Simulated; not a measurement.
Computed results, one entry a study.

## Zr2C(OH)2 MXene monolayer in a perpendicular field

The cell holds 7 atoms: 2 H, 2 O, 2 Zr and 1 C. Its edges and angles: a = 3.292 Å, b = 3.292 Å, c = 25.152 Å, α = 90.0°, β = 90.0°, γ = 120.0°. Vacuum lies along c.

* method: plane-wave DFT, PBE-D3(BJ), built-in PAW (set soft_1); PAW set soft_1 (and 2 further levels or steps)
* program: unnamed code
* settings of one run: cutoff 420 eV, 18×18×1 k-mesh, smearing width 0.05 eV, 1 layers, stack Zr2C(OH)2 MXene monolayer, PAW set soft 1
* cost: 11 runs, 5.2 min in all on 4 threads of Arm Neoverse V2, shared host (the runs of this entry)
* notes: The program’s warnings: vacuum below Fermi and xc potential rough in thin density. The main runs have no spin polarisation; a magnetic state could lie lower and would change these results. The field series itself is without spin-orbit coupling. The MXene’s terminations sit over the metal atoms of its far layer; the site over carbon or nitrogen, which some compounds prefer, was not run.
* gap without field: none
* work function, upper face: 2.06 eV
* equivalent conductor thickness, atoms held: 13.7 Å

The induced dipole equals that of a perfect conductor 13.65 Å thick, while the outer atoms lie 7.15 Å apart. There is no gap over 0.03 eV, with or without the field.

[Hosts, paths, dates, database ids (printed as entryN), source tags and the programs' standing remarks are cut or masked in the printed files.]

[Maps of the electrostatic potential energy from the program leave out the sawtooth potential of an applied field or a dipole correction, so their vacuum need not be flat; planar profiles and work functions include it.]
